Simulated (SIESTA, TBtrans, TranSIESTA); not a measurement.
# Green-function transport: 4 layers of MgO(001) between Au(100) leads (partly relaxed at zero bias, lead layers held), part 3 of 4

Which level of theory is enough for the transmission of 4 layers of MgO(001) between Au(100) leads (partly relaxed at zero bias, lead layers held)? The current runs along the third cell vector; the first and last atoms are layers of the leads.

SIESTA 5.4.2, TranSIESTA 5.4.2 and TBtrans 5.4.2; PBE, numerical atomic orbitals (DZP), PseudoDojo norm-conserving files converted to PSML; periodic bulk run (the session's first sound run).

So far. Step 3 (One principal layer of the lead): SIESTA lists orbital radii in bohr. The longest on the lead's atoms, 6.13 bohr, is 3.24 Å, so two such orbitals overlap up to 6.49 Å; the nearest atoms of layers two apart are 10.63 Å apart. The projectors of the pseudopotentials let the Hamiltonian reach a little farther than the overlap. Step 4 (Self-consistent junction, 0 V): The open region is not held to a fixed charge; it ends 0.018 electron over neutrality, which is small.

## (5) T(E) at 0 V

This step: PBE, numerical atomic orbitals (DZP), PseudoDojo norm-conserving files converted to PSML; open system by non-equilibrium Green functions (TBtrans 5.4.2).

With the Hamiltonian fixed, the transmission follows on an energy grid along the real axis; no further self-consistency is needed.

Input file TBT.fdf:

```
TS.Voltage 0 eV
%block TBT.k
  18 0 0 0.0
  0 18 0 0.0
  0 0 1 0.0
%endblock TBT.k
%block TBT.Contour.line
  from -0.62 eV to 0.62 eV
  delta 0.04 eV
  method mid-rule
%endblock TBT.Contour.line
TBT.T.Bulk true
TBT.DOS.Gf true
TBT.T.Eig 0
TBT.Elecs.Eta 0.0001 eV
%include DEV.fdf
```

Launch:

```console
$ OMP_NUM_THREADS=1 mpirun -n 8 tbtrans TBT.fdf > dzp.tbt0.out
```

Output:

```text
[set-up: chosen lines alone; mixer, timer, moment and ruler lines and repeats of a warning are left out throughout]
                           *  WELCOME TO TBtrans  *
reinit: Reading from file TBT.fdf
reinit: System Label: DEV
tbt: Number of transport k-points = 164
tbt: Electronic temperature (reference)             =  300.0000 K
tbt: No applied bias
tbt:           >> Electrodes <<
tbt: >> Left
tbt:   Chemical shift                               =    0.000000 eV
tbt:   Electronic temperature                       =  300.000000 K
tbt:   Electrode self-energy imaginary Eta          =  0.1000E-03 eV
tbt: >> Right
tbt:   Chemical shift                               =    0.000000 eV
tbt:   Electronic temperature                       =  300.000000 K
tbt:   Electrode self-energy imaginary Eta          =  0.1000E-03 eV
ts:              >> TBtrans contour <<
 Left principal cell is perfect!
 Right principal cell is perfect!
Region (12): [A]-device
  [ 5 -- 16 ]
  [ 1 -- 4 ]
  [ 5 -- 8 ]
  [ 17 -- 20 ]
  [ 13 -- 16 ]
Region (4): [TRI] device region
tbt: [memory] sum of electrode and sparse: 4.917 MB
tbt: Estimated file size of DEV.TBT.nc: 6.196 MB
[...]
Currents (ensure entire Fermi function window):
Left -> Right, V [V] / I [A]:  0.00000     V /  0.00000     A
Left -> Right, V [V] / P [W]:  0.00000     V /  0.00000     W
```

The job ended after 35 s (8 MPI ranks of Arm Neoverse V2, shared host; peak memory 0.33 GiB).

This step gave:

- transmission at the Fermi level: 0.002169
- open channels of the lead: 0.9287
- conductance: 0.002171 G₀
- conductance per area: 1.93e12 S/m²
- thermopower: 3.149 μV/K

One spin. Transmission against energy, zero at the Fermi level:

```tsv
energy (eV)	transmission
-0.600	0.00301
-0.560	0.00294
-0.480	0.00281
-0.440	0.00274
-0.360	0.00262
-0.320	0.00255
-0.240	0.00244
-0.200	0.00239
-0.160	0.00234
-0.080	0.00225
-0.040	0.00221
0.000	0.00217
0.040	0.00213
0.080	0.00210
0.160	0.00204
0.200	0.00202
0.240	0.00200
0.320	0.00196
0.360	0.00195
0.440	0.00194
0.480	0.00194
0.560	0.00194
0.600	0.00196
```

At the mean Fermi level; k in fractions of b1, b2. Transmission by k, the first 40 of 164 rows:

```tsv
k1	k2	weight	t
-0.4444	0	0.006173	1.48e-4
-0.3889	0	0.006173	3.72e-5
-0.3333	0	0.006173	4.09e-4
-0.2778	0	0.006173	3.19e-4
-0.2222	0	0.006173	8.19e-5
-0.1667	0	0.006173	0.004147
-0.1111	0	0.006173	0.02092
-0.05556	0	0.006173	0.04954
0	0	0.003086	0.06421
0.5	0	0.003086	2.95e-14
-0.4444	0.05556	0.006173	1.01e-4
-0.3889	0.05556	0.006173	3.15e-5
-0.3333	0.05556	0.006173	3.18e-4
-0.2778	0.05556	0.006173	2.46e-4
-0.2222	0.05556	0.006173	5.58e-5
-0.1667	0.05556	0.006173	0.002969
-0.1111	0.05556	0.006173	0.01511
-0.05556	0.05556	0.006173	0.03698
0	0.05556	0.006173	0.04954
0.05556	0.05556	0.006173	0.03698
0.1111	0.05556	0.006173	0.01511
0.1667	0.05556	0.006173	0.002969
0.2222	0.05556	0.006173	5.58e-5
0.2778	0.05556	0.006173	2.46e-4
0.3333	0.05556	0.006173	3.18e-4
0.3889	0.05556	0.006173	3.15e-5
0.4444	0.05556	0.006173	1.01e-4
0.5	0.05556	0.006173	4.38e-13
-0.4444	0.1111	0.006173	2.98e-5
-0.3889	0.1111	0.006173	1.74e-5
-0.3333	0.1111	0.006173	1.41e-4
-0.2778	0.1111	0.006173	1.02e-4
-0.2222	0.1111	0.006173	2.27e-5
-0.1667	0.1111	0.006173	0.00115
-0.1111	0.1111	0.006173	0.005902
-0.05556	0.1111	0.006173	0.01511
0	0.1111	0.006173	0.02092
0.05556	0.1111	0.006173	0.01511
0.1111	0.1111	0.006173	0.005902
0.1667	0.1111	0.006173	0.00115
```

Mulliken DOS an atom, one spin over height of the atomic layer and energy from the Fermi level.

Ten even steps from '_' (0.003 states/eV) to '@' (0.151 states/eV), each cell a mean:
```
%%%%..____..%%%%
%%%%..____..%%%%
%%%%..____..%%##
%%%%..____..%%%%
%%%%..____..%%%%
%%%%..____..%%%%
%%%%..____..%%%%
%%%%..____..%%%%
%%%%..____..%%%%
%%%%..____..%%%%
@@%%..____..%%@@
@@%%..____..%%@@
@@%%..____..%%@@
@@%%..____..%%@@
%%##..____..##%%
####..____..##@@
####..____..####
%%@@..____..@@%%
##%%..____..%%##
####..____..####
####..____..####
%%##..____..##%%
```
Columns: height of the atomic layer (Å) from 9.34 to 25.2 (not evenly spaced); rows upwards: energy from the Fermi level (eV) from -0.6 to 0.6.

One spin. Open channels of the lead against energy, zero at the Fermi level:

energy (eV), open channels of the lead and a bar from the least value:
```
   -0.600       0.87 
   -0.560       0.87 
   -0.520       0.87 
   -0.480       0.87 
   -0.440       0.87 
   -0.400       0.87 
   -0.360       0.87 
   -0.320       0.88 ##
   -0.280       0.88 ##
   -0.240       0.90 #######
   -0.200       0.90 #######
   -0.160       0.90 #######
   -0.120       0.93 ############
   -0.080       0.93 ############
   -0.040       0.93 ############
    0.000       0.93 ############
    0.040       0.93 ############
    0.080       0.95 ################
    0.120       0.95 ################
    0.160       0.95 ################
    0.200       0.95 ################
    0.240       0.95 ################
    0.280       0.98 #####################
    0.320       0.98 #####################
    0.360       0.99 #######################
    0.400       0.99 #######################
    0.440       0.97 ##################
    0.480       0.97 ##################
    0.520       0.98 #####################
    0.560       1.03 ##############################
    0.600       1.03 ##############################
```

One spin; device region. The density of states, device by energy, zero at the Fermi level; read off at these points:

```tsv
energy (eV)	density of states, device (states/eV)
-0.600	0.624
-0.560	0.618
-0.520	0.613
-0.480	0.609
-0.440	0.609
-0.400	0.618
-0.360	0.699
-0.320	0.574
-0.280	0.556
-0.240	0.673
-0.200	0.604
-0.160	0.630
-0.120	0.669
-0.080	0.690
-0.040	0.684
0.000	0.670
0.040	0.657
0.080	0.662
0.120	0.659
0.160	0.653
0.200	0.646
0.240	0.639
0.280	0.637
0.320	0.637
0.360	0.636
0.400	0.634
0.440	0.621
0.480	0.598
0.520	0.603
0.560	0.627
0.600	0.643
```

The conductance is 0.00217 G0. The thermopower is positive, since T(E) falls through the Fermi level. By hand: With G0 = 2e²/h = 77.48 µS, G = 0.00217 × 77.48 µS = 0.168 µS, a resistance of 5.95 MΩ a cell. Mott's formula S = −(π²k²T/3e) d ln T/dE has the factor 7.33 µV/K × eV at 300 K; T(−0.05 eV) = 0.002218 and T(+0.05 eV) = 0.002124 give a slope of -0.430 per eV and S ≈ 3.15 µV/K, against 3.15 from the full integral. Per area that is a resistance of 0.517 Ω µm². The largest transmission lies at normal incidence, 0.064.

## (6) The junction at zero bias, case periodic cell

This step: PBE, numerical atomic orbitals (DZP), PseudoDojo norm-conserving files converted to PSML; periodic run of the junction (SIESTA 5.4.2).

Changed here: periodic cell. A periodic run needs no contour and no self-energies in its cycle; at zero bias it agrees with the open one where the leads screen well.

Input file DEV.fdf:

```
SystemLabel DEV
NumberOfAtoms 20
NumberOfSpecies 3
%block ChemicalSpeciesLabel
  1 79 Au
  2 8 O
  3 12 Mg
%endblock ChemicalSpeciesLabel
LatticeConstant 1.0 Ang
%block LatticeVectors
  2.948635 0.000000 0.000000
  0.000000 2.948635 0.000000
  0.000000 0.000000 34.495000
%endblock LatticeVectors
AtomicCoordinatesFormat Ang
%block AtomicCoordinatesAndAtomicSpecies
  0.000000 0.000000 1.042500 1
  1.474318 1.474318 3.127500 1
  0.000000 0.000000 5.212500 1
  1.474318 1.474318 7.297500 1
  0.000002 0.000002 9.343119 1
  1.474317 1.474317 11.353540 1
  1.474319 1.474319 13.956898 2
  0.000007 0.000007 13.821785 3
  0.000004 0.000004 16.135297 2
  1.474318 1.474317 16.155972 3
  1.474313 1.474313 18.361932 2
  0.000002 0.000002 18.334854 3
  0.000002 0.000002 20.541870 2
  1.474322 1.474322 20.671877 3
  0.000002 0.000002 23.141924 1
  1.474321 1.474321 25.152017 1
  0.000000 0.000000 27.197500 1
  1.474318 1.474318 29.282500 1
  0.000000 0.000000 31.367500 1
  1.474318 1.474318 33.452500 1
%endblock AtomicCoordinatesAndAtomicSpecies
XC.Functional GGA
XC.Authors PBE
PAO.BasisSize DZP
PAO.EnergyShift 0.01 Ry
PAO.SplitNorm 0.15
Mesh.Cutoff 300 Ry
ElectronicTemperature 300 K
Spin non-polarized
MaxSCFIterations 200
SCF.MustConverge true
SCF.DM.Tolerance 0.0001
SCF.H.Tolerance 0.001 eV
SCF.Mixer.Method Pulay
SCF.Mixer.Weight 0.05
SCF.Mixer.History 10
WriteMullikenPop 1
%block kgrid.MonkhorstPack
  10 0 0 0.0
  0 10 0 0.0
  0 0 2 0.0
%endblock kgrid.MonkhorstPack
%block TS.Elecs
  Left
  Right
%endblock TS.Elecs
%block TS.Elec.Left
  HS ELEC.TSHS
  DM-init bulk
  chemical-potential Left
  semi-inf-direction -A3
  electrode-position 1
  bulk true
  Eta 0.0001 eV
  Out-of-core true
  tbt.Out-of-core false
%endblock TS.Elec.Left
%block TS.Elec.Right
  HS ELEC.TSHS
  DM-init bulk
  chemical-potential Right
  semi-inf-direction +A3
  electrode-position end -1
  bulk true
  Eta 0.0001 eV
  Out-of-core true
  tbt.Out-of-core false
%endblock TS.Elec.Right
%block TS.ChemPots
  Left
  Right
%endblock TS.ChemPots
%block TS.ChemPot.Left
  mu V/2
  contour.eq
    begin
      C-Left
      T-Left
    end
%endblock TS.ChemPot.Left
%block TS.Contour.C-Left
  part circle
  from -130.0 eV + V/2 to -10 kT + V/2
  points 40
  method g-legendre
%endblock TS.Contour.C-Left
%block TS.Contour.T-Left
  part tail
  from prev to inf
  points 10
  method g-fermi
%endblock TS.Contour.T-Left
%block TS.ChemPot.Right
  mu -V/2
  contour.eq
    begin
      C-Right
      T-Right
    end
%endblock TS.ChemPot.Right
%block TS.Contour.C-Right
  part circle
  from -130.0 eV - V/2 to -10 kT - V/2
  points 40
  method g-legendre
%endblock TS.Contour.C-Right
%block TS.Contour.T-Right
  part tail
  from prev to inf
  points 10
  method g-fermi
%endblock TS.Contour.T-Right
TS.Elecs.Neglect.Principal true
TS.Contours.Eq.Pole 2.5 eV
%block TS.Contours.nEq
  neq
%endblock TS.Contours.nEq
%block TS.Contour.nEq.neq
  part line
  from -|V|/2 - 5 kT to |V|/2 + 5 kT
  delta 0.02 eV
  method mid-rule
%endblock TS.Contour.nEq.neq
Diag.ParallelOverK true
SaveElectrostaticPotential true
DM.UseSaveDM true
SolutionMethod diagon
TS.HS.Save true
```

Launch:

```console
$ OMP_NUM_THREADS=1 mpirun -n 8 siesta DEV.fdf > periodic.scf0.out
```

Output:

```text
[...]
initatomlists: Number of atoms, orbitals, and projectors:     20   316   384
siesta: k-grid: Number of k-points = 116
Attempting to read DM from file... Failed...
InitMesh: MESH = 32 x 32 x 360 = 368640
[...]
iscf     Eharris(eV)        E_KS(eV)     FreeEng(eV)     dDmax    Ef(eV) dHmax(eV)
[...]
scf:   23   -56648.988122   -56648.988121   -56649.001466  0.000143 -2.568486  0.005987
   scf:   24   -56648.988122   -56648.988121   -56649.001466  0.000021 -2.568566  0.004441
   scf:   25   -56648.988124   -56648.988123   -56649.001468  0.000155 -2.568995  0.001338
   scf:   26   -56648.988123   -56648.988123   -56649.001468  0.000045 -2.569173  0.000736
[...]
SCF Convergence by DM+H criterion
max |DM_out - DM_in|         :     0.0000446945
max |H_out - H_in|      (eV) :     0.0007364011
SCF cycle converged after 26 iterations
siesta:         Total =  -56648.988123
siesta:         Fermi =      -2.569173
Job completed
```

It took 61 s on 8 MPI ranks; peak memory 1.6 GiB.

Counted from each run's Fermi level, the end layer's on-site energies lie 0.017 eV from those of the bulk electrode, a small step on average. The largest force on an atom between the electrode layers is 0.60 eV/Å.

## (7) T(E) at 0 V, case periodic cell

This step: PBE, numerical atomic orbitals (DZP), PseudoDojo norm-conserving files converted to PSML; Hamiltonian of the periodic cell between leads' self-energies (TBtrans 5.4.2).

Changes to TBT.fdf since step 5:

```diff
@@ -1,2 +1,3 @@
 TS.Voltage 0 eV
+TBT.HS DEV.TSHS
 %block TBT.k
```

Launch:

```console
$ OMP_NUM_THREADS=1 mpirun -n 8 tbtrans TBT.fdf > periodic.tbt0.out
```

Output:

```text
[set-up: chosen lines alone; mixer, timer, moment and ruler lines and repeats of a warning are left out throughout]
                           *  WELCOME TO TBtrans  *
reinit: Reading from file TBT.fdf
reinit: System Label: DEV
tbt: Number of transport k-points = 164
tbt: Electronic temperature (reference)             =  300.0000 K
tbt: No applied bias
tbt:           >> Electrodes <<
tbt: >> Left
tbt:   Chemical shift                               =    0.000000 eV
tbt:   Electronic temperature                       =  300.000000 K
[...]
tbt:   Electronic temperature                       =  300.000000 K
tbt:   Electrode self-energy imaginary Eta          =  0.1000E-03 eV
ts:              >> TBtrans contour <<
 Left principal cell is perfect!
 Right principal cell is perfect!
Region (12): [A]-device
  [ 5 -- 16 ]
  [ 1 -- 4 ]
  [ 5 -- 8 ]
  [ 17 -- 20 ]
  [ 13 -- 16 ]
Region (4): [TRI] device region
tbt: [memory] sum of electrode and sparse: 4.917 MB
tbt: Estimated file size of DEV.TBT.nc: 6.196 MB
[...]
Currents (ensure entire Fermi function window):
Left -> Right, V [V] / I [A]:  0.00000     V /  0.00000     A
Left -> Right, V [V] / P [W]:  0.00000     V /  0.00000     W
```

It took 35 s on 8 MPI ranks; peak memory 0.33 GiB.

One spin. The transmission by energy, zero at the Fermi level:

```tsv
energy (eV)	transmission
-0.600	0.00274
-0.560	0.00266
-0.520	0.00259
-0.480	0.00252
-0.440	0.00245
-0.400	0.00239
-0.360	0.00233
-0.320	0.00228
-0.280	0.00222
-0.240	0.00218
-0.200	0.00213
-0.160	0.00209
-0.120	0.00206
-0.080	0.00202
-0.040	0.00199
0.000	0.00197
0.040	0.00194
0.080	0.00192
0.120	0.00191
0.160	0.00189
0.200	0.00188
0.240	0.00188
0.280	0.00187
0.320	0.00187
0.360	0.00188
0.400	0.00188
0.440	0.00189
0.480	0.00191
0.520	0.00193
0.560	0.00195
0.600	0.00198
```

The conductance is 0.00197 G0, 9.3 % under that of the case PBE, DZP. The thermopower is positive, since T(E) falls through the Fermi level. Per area that is a resistance of 0.570 Ω µm².

## (8) The junction at zero bias, case basis SZP, periodic cell

This step: PBE, numerical atomic orbitals (SZP), PseudoDojo norm-conserving files converted to PSML; periodic run of the junction (SIESTA 5.4.2).

Changed here: basis SZP, periodic cell. A smaller basis is cheaper as a rule and a larger one more complete; the conductance shows what that is worth. The electrode was run again at this level first.

Changes to DEV.fdf since step 6:

```diff
@@ -39,3 +39,3 @@
 XC.Authors PBE
-PAO.BasisSize DZP
+PAO.BasisSize SZP
 PAO.EnergyShift 0.01 Ry
```

Launch:

```console
$ OMP_NUM_THREADS=1 mpirun -n 8 siesta DEV.fdf > szp.scf0.out
```

Output:

```text
[...]
initatomlists: Number of atoms, orbitals, and projectors:     20   224   384
siesta: k-grid: Number of k-points = 116
Attempting to read DM from file... Failed...
InitMesh: MESH = 32 x 32 x 360 = 368640
[...]
iscf     Eharris(eV)        E_KS(eV)     FreeEng(eV)     dDmax    Ef(eV) dHmax(eV)
[...]
scf:   23   -56641.076117   -56641.076120   -56641.089810  0.000079 -2.357467  0.001343
   scf:   24   -56641.076119   -56641.076119   -56641.089810  0.000010 -2.357513  0.001261
   scf:   25   -56641.076119   -56641.076119   -56641.089811  0.000028 -2.357646  0.001023
   scf:   26   -56641.076119   -56641.076119   -56641.089811  0.000044 -2.357829  0.000660
[...]
SCF Convergence by DM+H criterion
max |DM_out - DM_in|         :     0.0000441448
max |H_out - H_in|      (eV) :     0.0006601021
SCF cycle converged after 26 iterations
siesta:         Total =  -56641.076119
siesta:         Fermi =      -2.357829
Job completed
```

Run time: 29 s. Hardware: 8 MPI ranks; peak memory 1.5 GiB.

Counted from each run's Fermi level, the end layer's on-site energies lie 0.023 eV from those of the bulk electrode, a small step on average. The largest force on an atom between the electrode layers is 0.46 eV/Å.

## (9) Transmission at zero bias, case basis SZP, periodic cell

This step: PBE, numerical atomic orbitals (SZP), PseudoDojo norm-conserving files converted to PSML; Hamiltonian of the periodic cell between leads' self-energies (TBtrans 5.4.2).

TBT.fdf is that of step 7.

Launch:

```console
$ OMP_NUM_THREADS=1 mpirun -n 8 tbtrans TBT.fdf > szp.tbt0.out
```

Output:

```text
[set-up: chosen lines alone; mixer, timer, moment and ruler lines and repeats of a warning are left out throughout]
                           *  WELCOME TO TBtrans  *
reinit: Reading from file TBT.fdf
reinit: System Label: DEV
tbt: Number of transport k-points = 164
tbt: Electronic temperature (reference)             =  300.0000 K
tbt: No applied bias
tbt:           >> Electrodes <<
tbt: >> Left
tbt:   Chemical shift                               =    0.000000 eV
tbt:   Electronic temperature                       =  300.000000 K
[...]
tbt:   Electronic temperature                       =  300.000000 K
tbt:   Electrode self-energy imaginary Eta          =  0.1000E-03 eV
ts:              >> TBtrans contour <<
 Left principal cell is perfect!
 Right principal cell is perfect!
Region (12): [A]-device
  [ 5 -- 16 ]
  [ 1 -- 4 ]
  [ 5 -- 8 ]
  [ 17 -- 20 ]
  [ 13 -- 16 ]
Region (4): [TRI] device region
tbt: [memory] sum of electrode and sparse: 3.137 MB
tbt: Estimated file size of DEV.TBT.nc: 4.411 MB
[...]
Currents (ensure entire Fermi function window):
Left -> Right, V [V] / I [A]:  0.00000     V /  0.00000     A
Left -> Right, V [V] / P [W]:  0.00000     V /  0.00000     W
```

The job ended after 14 s (8 MPI ranks; peak memory 0.31 GiB).

One spin. The transmission by energy, zero at the Fermi level:

```tsv
energy (eV)	transmission
-0.600	0.00244
-0.560	0.00244
-0.520	0.00246
-0.480	0.00253
-0.440	0.00275
-0.400	0.00291
-0.360	0.00232
-0.320	0.00235
-0.280	0.00227
-0.240	0.00228
-0.200	0.00228
-0.160	0.00228
-0.120	0.00228
-0.080	0.00229
-0.040	0.00229
0.000	0.00230
0.040	0.00232
0.080	0.00233
0.120	0.00235
0.160	0.00238
0.200	0.00240
0.240	0.00243
0.280	0.00247
0.320	0.00251
0.360	0.00254
0.400	0.00259
0.440	0.00264
0.480	0.00270
0.520	0.00276
0.560	0.00283
0.600	0.00291
```

The conductance is 0.00231 G0, 6.3 % over that of the case PBE, DZP. Per area that is a resistance of 0.486 Ω µm².

## (10) Self-consistent junction, 0 V, case functional LDA, periodic cell

This step: LDA, numerical atomic orbitals (DZP), PseudoDojo norm-conserving files converted to PSML; periodic run of the junction (SIESTA 5.4.2).

Changed here: functional LDA, periodic cell. The functional moves the levels of the channel against the Fermi level. The electrode was run again at this level first.

Changes to DEV.fdf since step 8:

```diff
@@ -37,5 +37,5 @@
 %endblock AtomicCoordinatesAndAtomicSpecies
-XC.Functional GGA
-XC.Authors PBE
-PAO.BasisSize SZP
+XC.Functional LDA
+XC.Authors PW92
+PAO.BasisSize DZP
 PAO.EnergyShift 0.01 Ry
```

Launch:

```console
$ OMP_NUM_THREADS=1 mpirun -n 8 siesta DEV.fdf > lda.scf0.out
```

Output:

```text
[...]
initatomlists: Number of atoms, orbitals, and projectors:     20   316   384
siesta: k-grid: Number of k-points = 116
Attempting to read DM from file... Failed...
InitMesh: MESH = 32 x 32 x 360 = 368640
[...]
iscf     Eharris(eV)        E_KS(eV)     FreeEng(eV)     dDmax    Ef(eV) dHmax(eV)
[...]
scf:   22   -56422.161041   -56422.161041   -56422.174507  0.000094 -2.957183  0.004631
   scf:   23   -56422.161043   -56422.161042   -56422.174508  0.000206 -2.957501  0.004545
   scf:   24   -56422.161044   -56422.161043   -56422.174509  0.000174 -2.957785  0.001149
   scf:   25   -56422.161044   -56422.161044   -56422.174509  0.000069 -2.957871  0.000593
[...]
SCF Convergence by DM+H criterion
max |DM_out - DM_in|         :     0.0000692920
max |H_out - H_in|      (eV) :     0.0005931909
SCF cycle converged after 25 iterations
siesta:         Total =  -56422.161044
siesta:         Fermi =      -2.957871
Job completed
```

Elapsed: 58 s, on 8 MPI ranks; peak memory 1.6 GiB.

Counted from each run's Fermi level, the end layer's on-site energies lie 0.016 eV from those of the bulk electrode, a small step on average. The largest force on an atom between the electrode layers is 0.77 eV/Å.

[end of part 3 of 4]

[Logs are printed without paths, hosts, clocks, repeated set-up lines and the standing remarks that a program may print on its own settings, such as how far it seeks lower states.]

[Hosts, paths, dates, database ids (printed as entryN), source tags and the programs' standing remarks are cut or masked in the printed files.]

[The hand estimate by Mott's formula is printed only where it lies within 25 % of the full integral.]
